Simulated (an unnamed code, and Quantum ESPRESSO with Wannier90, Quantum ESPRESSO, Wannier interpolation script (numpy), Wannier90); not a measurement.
# Do two codes agree on the Hall response of free-standing triangular Pd monolayer, spacing 3.069 A?

The same cell of free-standing triangular Pd monolayer, spacing 3.069 A goes through two programs. Which numbers are robust?

Calculated with the unnamed code, and Quantum ESPRESSO with Wannier90; PBEsol, plane waves, spinors with spin–orbit coupling; Wannier interpolation.

In doubt: a PseudoDojo file used here is known to give poor structures and forces (steps 5, 6, 7, 9), which bears on pressures, cells, forces and phonons.

## (1) Starting point

The cell holds 1 atom: 1 Pd. Cell: a = 3.069 Å, b = 3.069 Å, c = 14.000 Å, α = 90.0°, β = 90.0°, γ = 120.0°. model lattice. Vacuum lies along c.

 

## (2) SCF on spinors, the unnamed code

Anomalous and spin Hall currents need spin–orbit coupling here, so the states are spinors from the start. The run fixes the density and the energy scale for the windows of the Wannier step. With the coupling on, the direction of the moments lowers the symmetry and decides which components may be finite. A path through the zone is solved too, as a test for the model.

Starting order: parallel moments, majority spin along (0.00, 0.00, 1.00).

The input, input.yaml:

```yaml
crystal:
  lattice:
    - [3.069, 0.0, 0.0]
    - [-1.5345, 2.657832, 0.0]
    - [0.0, 0.0, 14.0]
  atoms:
    - { symbol: Pd, position: [0.0, 0.0, 0.5], spin: 0.6, spin_axis: [0.0, 0.0, 1.0] }
kpoints:
  mp_grid: { grid: [8, 8, 1] }
  band_path:
    path:
      - [0.0, 0.0, 0.0]
      - [0.4999999975, 3.4e-09, 0.0]
      - [0.3333333317, 0.3333333384, 0.0]
      - [0.0, 0.0, 0.0]
    npoints: 15
scf:
  occupations: { method: fermi_dirac, width: 0.05 }
  n_extra_bands: 10
  max_iter: 120
hamiltonian:
  xc: pbesol
  pseudopotentials: { kind: nc_fr }
magnetization:
  noncollinear: true
  spin_orbit: true
basis:
  ecutwfc: 890.0
output:
  write_bands: true
  eigenvalues: true
checkpoint:
  write: ck
```

Started as:

```bash
dft run input.yaml --threads 2 --pin off --max-ram 6144MiB --backend cpu --events-out ev --progress --plain --runs-dir out
```

Numbers of over 12 decimals in the logs are rounded to 6 here.

What it wrote:

```text
Warning: basis.ecutwfc = 890 eV is below the records' recommended 1115.666836 eV, and the density's cutoff is lower with it unless basis.ecutrho_ratio is high enough to keep the records' density cutoff: compare with a run at a higher cutoff
scf.n_extra_bands = 10 over 18 filled bands (N_el = 18.0): the run solves 28 bands
Engine: dft, aarch64-unknown-linux-gnu
Pseudopotentials: kind: nc_fr
[...]
k-point 0: bands = [... 14 lower, -3.4461, -3.3205, -2.8825, -2.7613, -2.6448, -2.4707, 0.1519, 0.1916, ... 6 higher]
  k-point 1: bands = [... 14 lower, -3.3580, -3.3323, -3.0083, -2.8647, -2.8365, -2.5712, 0.6938, 0.7470, ... 6 higher]
  k-point 2: bands = [... 14 lower, -3.2984, -3.1378, -2.9265, -2.8723, -2.6601, -2.6363, 1.9956, 2.0556, ... 6 higher]
  k-point 9: bands = [... 14 lower, -3.3406, -3.2974, -2.9746, -2.7926, 2.8326, 2.9050, 3.3224, 3.4369, ... 6 higher]
[key lines of the parts left out:]
SCF converged after 18 iterations
Magnetization: |M| = 0.3702 μB,  M = (+0.0000, +0.0000, +0.3702) μB
Free energy (F): -3667.219060 eV
Fermi energy:    -2.637456 eV
```

The job ended after 46 s (2 threads of Arm Neoverse V2, shared host; peak memory 0.75 GiB; 91 s of CPU time).

This step gave:

- Fermi energy: -2.637 eV
- magnetization: 0.3702 μB

The run ends ferromagnetic, in the typed pattern.

The cutoff lies under the one recommended for these potentials, to save time; total energies need not be converged at it.

## (3) Wannier functions

Hall sums need up to millions of k-points, far too many to solve directly. Wannier functions carry the Hamiltonian from a coarse mesh to any point. States in the frozen window are kept exactly on the mesh, and the wide outer window gives the s and p orbitals states to project on.

Trial orbitals: Pd 5s, Pd 5p and Pd 4d (18 spinor functions). The windows are counted from the Fermi energy of the run before: outer to 38.0 eV above it, frozen to 3.0 eV.

input.yaml, the sections that differ from step 2:

```yaml
kpoints:
  mp_grid: { grid: [8, 8, 1] }
checkpoint:
  read: ck
  post_process_only: true
output:
  wannier:
    kmesh: [5, 5, 1]
    projections:
      - { species: Pd, l: s, shell: 5 }
      - { species: Pd, l: p, shell: 5 }
      - { species: Pd, l: d, shell: 4 }
    seedname: w
    disentanglement: { window: [-5.85, 35.36], frozen_window: [-5.85, 0.36] }
# crystal, scf, hamiltonian, magnetization, basis: as in step 2
```

What it wrote:

```text
[...]
Pd: the file doesn't list 5s, so it is added from the neutral free atom
Pd: the file doesn't list 5p, so it is added from the neutral free atom
[...]
Crystal: 1 atoms, lattice volume = 114.196 Å³
Basis set: ecut = 890 eV, 6939 PW (Γ)
Bands: 28, of which v1, the nominal top of the filled ones, is band 18 counted from 1 (17 counted from 0)
Symmetry: 12 space group operations + 12 with time reversal
[...]
--- Band table (eV; the first three rows and the last of 10) ---
  k-point 0: bands = [... 14 lower, -3.4461, -3.3205, -2.8825, -2.7613, -2.6448, -2.4707, 0.1519, 0.1916, ... 6 higher]
  k-point 1: bands = [... 14 lower, -3.3580, -3.3323, -3.0083, -2.8647, -2.8365, -2.5712, 0.6938, 0.7470, ... 6 higher]
  k-point 2: bands = [... 14 lower, -3.2984, -3.1378, -2.9265, -2.8723, -2.6601, -2.6363, 1.9956, 2.0556, ... 6 higher]
  k-point 9: bands = [... 14 lower, -3.3406, -3.2974, -2.9746, -2.7926, 2.8326, 2.9050, 3.3224, 3.4369, ... 6 higher]
[key lines of the parts left out:]
Magnetization: |M| = 0.3702 μB,  M = (+0.0000, +0.0000, +0.3702) μB
Free energy (F): -3667.219060 eV
Fermi energy:    -2.637456 eV
```

Elapsed: 4.2 min, on 2 threads; peak memory 1.7 GiB.

The run wrote the overlaps, projections and energies for the next step.

## (4) Berry-phase sums

Now the model is summed over the zone. Several meshes show the convergence; the finer ones use the symmetry of the state to skip equivalent points.

A script picks the subspace from the projections, lowers the spread by a short descent, and takes spin and orbital operators from the orthonormalised projections. Pairs of states closer than 0.02 eV are damped in the spin and orbital sums (the key broadening serves the optics alone). Meshes are rounded to multiples of the Wannier mesh, and the results are averaged over the point group, which imposes its zeros and equalities. The tops of the windows are set anew from the energies on the Wannier mesh. The cell holds 14.0 Å along the normal, vacuum included. Logs give S/cm of that cell; tables and results give the sheet's conductance, and components with a current or field along the normal have no meaning. The axis is that of the majority spin, which the programs print as a positive magnetization.

The input, berry.in:

```
seed = w
model = projections
fermi_energy = -2.63746
temperature = 100
threads = 2
electrons = 10
moments = 0.000 0.000 0.318
meshes = 60 60 1  130 130 1  195 195 1
reduce_mesh = true
outer_window = -5.85 35.35
frozen_window = -5.85 0.36
subspace_iterations = 15
spread_steps = 150
start = atomic
broadening = 0.1
plane = -0.5 -0.5 -0.0  1 0 0  0 1 0
plane_points = 61
node_window = 0.2
node_mesh = 14
tight_binding_limit = true
bands_file = bands.tsv
path = 0 0 0  0.5 3.4e-09 0  0.33333333 0.33333334 0  0 0 0
check_window = 1.5
```

Started as:

```bash
python berry.py berry.in
```

What it wrote:

```text
Wannier interpolation of Berry-phase quantities

 bands 147, functions 18, k-points 25 (5 5 1), neighbours 8
 states in the outer window: 106 to 138; frozen: 10 to 14
 subspace: Omega_I = 14.3562 A^2 after 15 iterations; least singular value of the projections 7.18e-02; spread descent 150 steps; share on the trial orbitals 0.9195
 total spread 19.2086 A^2
   n      centre (A)                     spread (A^2)
   1   -0.1560   -0.1821    6.1415     1.2622
   2   -0.1662   -0.1637    7.8624     1.2646
   3   -0.1560   -0.1816    7.8588     1.2623
   4   -0.1657   -0.1631    6.1370     1.2648
   5    0.7105   -0.0594    6.9996     1.2786
   6    0.7101   -0.0896    7.0013     1.2699
[...]
sums are averaged over 24 operations of the point group (12 with time reversal)
 Fermi level of the model for 10 electrons at 100 K: -2.6336 eV (+4 meV from the typed one)

 bands on the path within 1.5 eV of the Fermi level: miss against the run's own, r.m.s. 9.2 meV, largest 69 meV (772 levels)
 model ready after 4 s

 anomalous Hall conductivity at the Fermi level (S/cm)
   mesh            T = 0: yz          zx          xy    |  T: yz          zx          xy       seconds   points summed
   60   60    1          0.0         0.0       500.4  |         0.0         0.0       510.2       1.0      3600
  130  130    1          0.0         0.0       505.2  |         0.0         0.0       510.3       0.5      1750
  195  195    1          0.0         0.0       506.2  |         0.0         0.0       510.3       1.0      3675
 mesh 60 60 1: spin Hall z:xy x:yz y:zx      35.5      -0.9      -3.8; orbital    -488.1    -223.9    -792.0; Nernst   0.000   0.000   1.158
 mesh 130 130 1: spin Hall z:xy x:yz y:zx      34.5      -0.9      -3.1; orbital    -483.4    -223.7    -789.9; Nernst   0.000   0.000   1.140
 mesh 195 195 1: spin Hall z:xy x:yz y:zx      34.1      -0.8      -3.1; orbital    -482.8    -223.6    -789.3; Nernst   0.000   0.000   1.120
 without the off-diagonal position elements, mesh 130 130 1, at T:         0.0         0.0       531.5
 largest part removed by the averaging on the shifted mesh 60 60 1 (noise of model and mesh): ahc 0, shc 9, ohc 11

 at the Fermi level, T = 100 K: states below 10.001, density of states 4.986 /eV a cell
 anomalous Nernst conductivity yz zx xy (A/(m K)):     0.000     0.000     1.120
 plasma energies xx yy zz (eV):    2.193    2.193    0.000
 spin moment of the model (muB):    0.000    0.000    0.321
 orbital moment about the atoms (muB):   0.0000   0.0000   0.1278
 spin Hall conductivity ((hbar/e) S/cm); rows current, columns field
   x         0.0        0.0        0.0
             0.0        0.0       -0.8
             0.0        3.1        0.0
   y         0.0        0.0        0.8
             0.0        0.0        0.0
            -3.1        0.0        0.0
   z         0.0       34.1        0.0
           -34.1        0.0        0.0
             0.0        0.0        0.0
 orbital (atom-centred) Hall conductivity ((hbar/e) S/cm); rows current, columns field
   x         0.0        0.0        0.0
             0.0        0.0     -223.6
             0.0      789.3        0.0
   y         0.0        0.0      223.6
             0.0        0.0        0.0
          -789.3        0.0        0.0
   z         0.0     -482.8        0.0
           482.8        0.0        0.0
             0.0        0.0        0.0
[...]
curvature map on 61 x 61 points: largest |Omega| x y z (A^2)        0.0        0.0       57.3

 touching points of neighbouring bands within 0.2 eV: 29 found (1 s; the search isn't exhaustive)
    k (fractional)              lower band  E-EF (eV)  Chern number
   0.2904  -0.3525   0.0000        9      -0.109 line or unresolved
  -0.3489   0.2913   0.0000        9      -0.103 line or unresolved
  -0.2624   0.3659   0.0000        9      -0.156 line or unresolved
   0.4309   0.4432   0.0000        8      -0.162 line or unresolved
  -0.4097  -0.1341   0.0000        8      -0.189 line or unresolved
  -0.1133   0.3623   0.0000        9      -0.166 line or unresolved
   0.3619  -0.1278   0.0000        9      -0.180 line or unresolved
   0.3637  -0.2578   0.0000        9      -0.157 line or unresolved
   0.0487  -0.2713   0.0000       11      -0.005 line or unresolved
  -0.2715   0.1114   0.0000       11      -0.014 line or unresolved
   0.2465  -0.2669   0.0000       11      -0.002 line or unresolved
  -0.2706   0.2265   0.0000       11      -0.004 line or unresolved
  -0.3560   0.0803   0.0000        9      -0.129 line or unresolved
   0.0677  -0.3521   0.0000        9      -0.115 line or unresolved
  -0.2240  -0.0470   0.0000       11      -0.005 line or unresolved
  -0.0373  -0.2327   0.0000       11      -0.004 line or unresolved
  -0.1934  -0.0787   0.0000       11      -0.009 line or unresolved
  -0.3018  -0.0238   0.0000        9      -0.080 line or unresolved
  -0.0498  -0.2938   0.0000        9      -0.097 line or unresolved
   0.1258   0.2369   0.0000        9      -0.179 line or unresolved
   0.0847   0.0267   0.0000       10      -0.195 line or unresolved
   0.2368   0.1254   0.0000        9      -0.178 line or unresolved
   0.0487   0.0677   0.0000       10      -0.196 line or unresolved
   0.4126  -0.4208   0.0000        7      -0.198 line or unresolved
   0.2681  -0.0256   0.0000       11      -0.003 line or unresolved
  -0.0507   0.2709   0.0000       11      -0.006 line or unresolved
  -0.2200   0.2714   0.0000       11      -0.005 line or unresolved
   0.1744   0.0979   0.0000       11      -0.011 line or unresolved
   0.2347  -0.3639   0.0000        9      -0.182 line or unresolved

 done after 9 s
```

Elapsed: 9.3 s, on 2 threads; peak memory 0.37 GiB.

The model follows the run's bands within 1.5 eV of the Fermi energy to 9.2 meV r.m.s. and 69 meV at worst, inside the 50 and 400 meV that were set as limits.

On the meshes from coarse to fine the Hall conductance at 100 K reads 1.844, 1.844 and 1.844 e²/h. The last step changes it by under 1 %, so at the Fermi energy the sum has settled for this model.

On the meshes from coarse to fine the spin Hall component z:xy at 100 K reads 0.128, 0.125 and 0.123 (hbar/e) e²/h. The last step changes it by about 1 %, so at the Fermi energy the sum has settled for this model.

T = 100 K, mesh [195, 195, 1]. Anomalous Hall conductivity, xy against shift of the Fermi energy, zero at the neutral filling:

```csv
shift of the Fermi energy (eV),"anomalous Hall conductivity, xy (e²/h)"
-1.50,-1.40
-1.35,-0.506
-1.20,0.562
-1.05,0.124
-0.95,-0.691
-0.80,0.497
-0.65,-0.813
-0.50,0.437
-0.35,0.687
-0.20,0.914
-0.05,2.34
0.00,1.84
0.05,1.10
0.20,0.112
0.35,0.073
0.50,0.061
0.65,0.051
0.80,0.042
0.95,0.035
1.05,0.03
1.20,0.025
1.35,0.02
1.50,0.017
```

T = 100 K, mesh [195, 195, 1]. Spin Hall conductivity, z:xy against shift of the Fermi energy, zero at the neutral filling:

shift of the Fermi energy (eV), spin Hall conductivity, z:xy ((hbar/e) e²/h) and a bar from the least value:
```
    -1.50      -1.05 
    -1.35      -0.34 #########
    -1.20      -0.42 ########
    -1.05      -0.27 ##########
    -0.95      -0.61 #####
    -0.80      -0.19 ###########
    -0.65      -0.23 ##########
    -0.50      -0.50 #######
    -0.35       1.16 ###########################
    -0.20       1.39 ##############################
    -0.05       0.18 ###############
     0.00       0.12 ##############
     0.05       0.14 ###############
     0.20       0.05 #############
     0.35       0.11 ##############
     0.50       0.12 ##############
     0.65       0.12 ##############
     0.80       0.11 ##############
     0.95       0.10 ##############
     1.05       0.10 ##############
     1.20       0.09 ##############
     1.35       0.08 ##############
     1.50       0.07 ##############
```

## (5) SCF on spinors, Quantum ESPRESSO

The second program starts from the same cell and the same pattern of moments (typed as fractions of the valence charge, somewhat larger).

Starting order: parallel moments, majority spin along (0.00, 0.00, 1.00).

The input, scf.in:

```
&control
  calculation = 'scf', prefix = 'w', outdir = './tmp', pseudo_dir = './pseudo'
/
&system
  ibrav = 0, nat = 1, ntyp = 1
  ecutwfc = 70
  occupations = 'smearing', smearing = 'fd', degauss = 0.003675
  nbnd = 29
  noncolin = .true., lspinorb = .true.
  starting_magnetization(1) = 0.050, angle1(1) = 0.0000, angle2(1) = 0.0000
/
&electrons
  conv_thr = 1e-09, mixing_beta = 0.4, mixing_mode = 'plain', electron_maxstep = 100
/
CELL_PARAMETERS angstrom
 3.06900000 0.00000000 0.00000000
 -1.53450000 2.65783200 0.00000000
 0.00000000 0.00000000 14.00000000
ATOMIC_SPECIES
 Pd 1.0 Pd.upf
ATOMIC_POSITIONS crystal
 Pd 0.00000000 0.00000000 0.50000000
K_POINTS automatic
 8 8 1 0 0 0
```

Started as:

```bash
OMP_NUM_THREADS=1 mpirun -n 2 pw.x -nk 2 -in scf.in > scf.out
```

What it wrote:

```text
[excerpt: banner, timings and solver notes left out]
Program PWSCF v.7.5 starts
     bravais-lattice index     =            0
     lattice parameter (alat)  =       5.7996  a.u.
     unit-cell volume          =     770.6356 (a.u.)^3
     number of atoms/cell      =            1
     number of atomic types    =            1
     number of electrons       =        18.00
     number of Kohn-Sham states=           29
[...]
Called by *egterg:
     Called by h_psi:
     General routines
     Parallel routines
=------------------------------------------------------------------------------=
   JOB DONE.
=------------------------------------------------------------------------------=
=------------------------------------------------------------------------------=
   JOB DONE.
=------------------------------------------------------------------------------=
[key lines of the parts left out:]
total magnetization       =    -0.00     0.00     0.37 Bohr mag/cell
!    total energy              =    -269.53927461 Ry
the Fermi energy is    -2.6360 ev
convergence has been achieved in  14 iterations
```

This step gave:

| Quantity | Value |
| --- | --- |
| Fermi energy | -2.636 eV |
| magnetization | 0, 0, 0.37 μB |
| absolute magnetization | 0.38 μB |

The run ends ferromagnetic, in the typed pattern.

## (6) Non-self-consistent run

This interface needs every point of a uniform mesh, without symmetry, and many empty states for the outer window.

The input, nscf.in:

```
&control
  calculation = 'nscf', prefix = 'w', outdir = './tmp', pseudo_dir = './pseudo', verbosity = 'low'
/
&system
  ibrav = 0, nat = 1, ntyp = 1
  ecutwfc = 70
  occupations = 'smearing', smearing = 'fd', degauss = 0.003675
  nbnd = 89
  noncolin = .true., lspinorb = .true.
  starting_magnetization(1) = 0.050, angle1(1) = 0.0000, angle2(1) = 0.0000
  nosym = .true., noinv = .true.
/
&electrons
  conv_thr = 1e-09, mixing_beta = 0.4, mixing_mode = 'plain', electron_maxstep = 100, diago_full_acc = .true.
/
CELL_PARAMETERS angstrom
 3.06900000 0.00000000 0.00000000
 -1.53450000 2.65783200 0.00000000
 0.00000000 0.00000000 14.00000000
ATOMIC_SPECIES
 Pd 1.0 Pd.upf
ATOMIC_POSITIONS crystal
 Pd 0.00000000 0.00000000 0.50000000
K_POINTS crystal
25
 0.0000000000 0.0000000000 0.0000000000 0.04000000
 0.0000000000 0.2000000000 0.0000000000 0.04000000
 0.0000000000 0.4000000000 0.0000000000 0.04000000
 ... (the rest of the uniform mesh)
```

Started as:

```bash
OMP_NUM_THREADS=1 mpirun -n 2 pw.x -nk 2 -in nscf.in > nscf.out
```

What it wrote:

```text
[excerpt: banner, timings and solver notes left out]
[banner, memory and clock lines left out]
     bravais-lattice index     =            0
     lattice parameter (alat)  =       5.7996  a.u.
     unit-cell volume          =     770.6356 (a.u.)^3
     number of atoms/cell      =            1
     number of atomic types    =            1
     number of electrons       =        18.00
     number of Kohn-Sham states=           89
     kinetic-energy cutoff     =      70.0000  Ry
     charge density cutoff     =     280.0000  Ry
[...]
18.7916  18.7986  18.8292  18.8371  19.0102  19.0288  19.1767  19.1972
    20.3566  20.4223  21.8924  21.9172  22.3538  22.3905  22.5902  22.6216
    23.4551  23.4747  23.7226  23.7626  23.8818  23.8894  24.6035  24.6247
    24.8282  24.8559  25.3106  25.3464  26.6033  26.6105  26.8699  26.8764
    27.7372
     the Fermi energy is    -2.6082 ev
     (compare with:    -2.6360 eV, computed in scf)
     XML data file, pseudopotentials, collected wavefunctions
```

Hardware: 2 MPI ranks.

## (7) The interface to Wannier90

Overlaps between neighbouring points give spreads and the position operator; the spin matrices serve the spin current.

The input, pw2wan.in:

```
&inputpp
  outdir = './tmp', prefix = 'w', seedname = 'w'
  write_mmn = .true., write_amn = .true., write_spn = .true., spn_formatted = .true.
/
```

Started as:

```bash
OMP_NUM_THREADS=1 mpirun -n 2 pw2wannier90.x -in pw2wan.in > pw2wannier90.out
```

What it wrote:

```text
[excerpt: banner, timings and solver notes left out]
[banner, memory and clock lines left out]
     Reading nscf_save data
     ./tmp/w.save/
     IMPORTANT: XC functional enforced from input :
     Exchange-correlation= PBESOL
                           (   1   4  10   8   0   0   0)
     Any further DFT definition will be discarded
     Please, verify this is what you really want
     Reading collected, re-writing distributed wavefunctions
      Spin CASE ( non-collinear )
  Wannier mode is: standalone
  -----------------
  *** Reading nnkp
  -----------------
[...]
0.000000    0.000000    2.280873  1  1  1    1.000000
[... cut ...]
  *** Compute  A projections
  Number of local k points =       25
  AMN calculated
  ---------------
  *** Compute  M
  ---------------
  Number of local k points =       25
  MMN calculated
  ------------------
  *** Compute  Spin
  ------------------
  Number of local k points =       25
  SPIN calculated
  *** Orbital terms are not computed
  *** SHC terms are not computed
  ----------------
  *** Write bands
  ----------------
  *** Plot info is not printed
  *** Parity info is not printed
  ------------
  *** Stop pp
  ------------
     Internal routines:
     Internal routines:
```

(Continued in part 2 of 2.)

[Logs and program files are shortened in this print: banners, set-up blocks, solver, clock and traceback lines can be left out without a mark of their own.]

[Logs are printed without paths, hosts, clocks, repeated set-up lines and the standing remarks that a program may print on its own settings, such as how far it seeks lower states.]

[Hosts, paths, dates, database ids (printed as entryN), source tags and the programs' standing remarks are cut or masked in the printed files.]

[Where a cell is said to come from a database of computed structures, the database is the Materials Project.]

[Lattice constants of own cells that a recipe calls measured were typed without a cited source.]
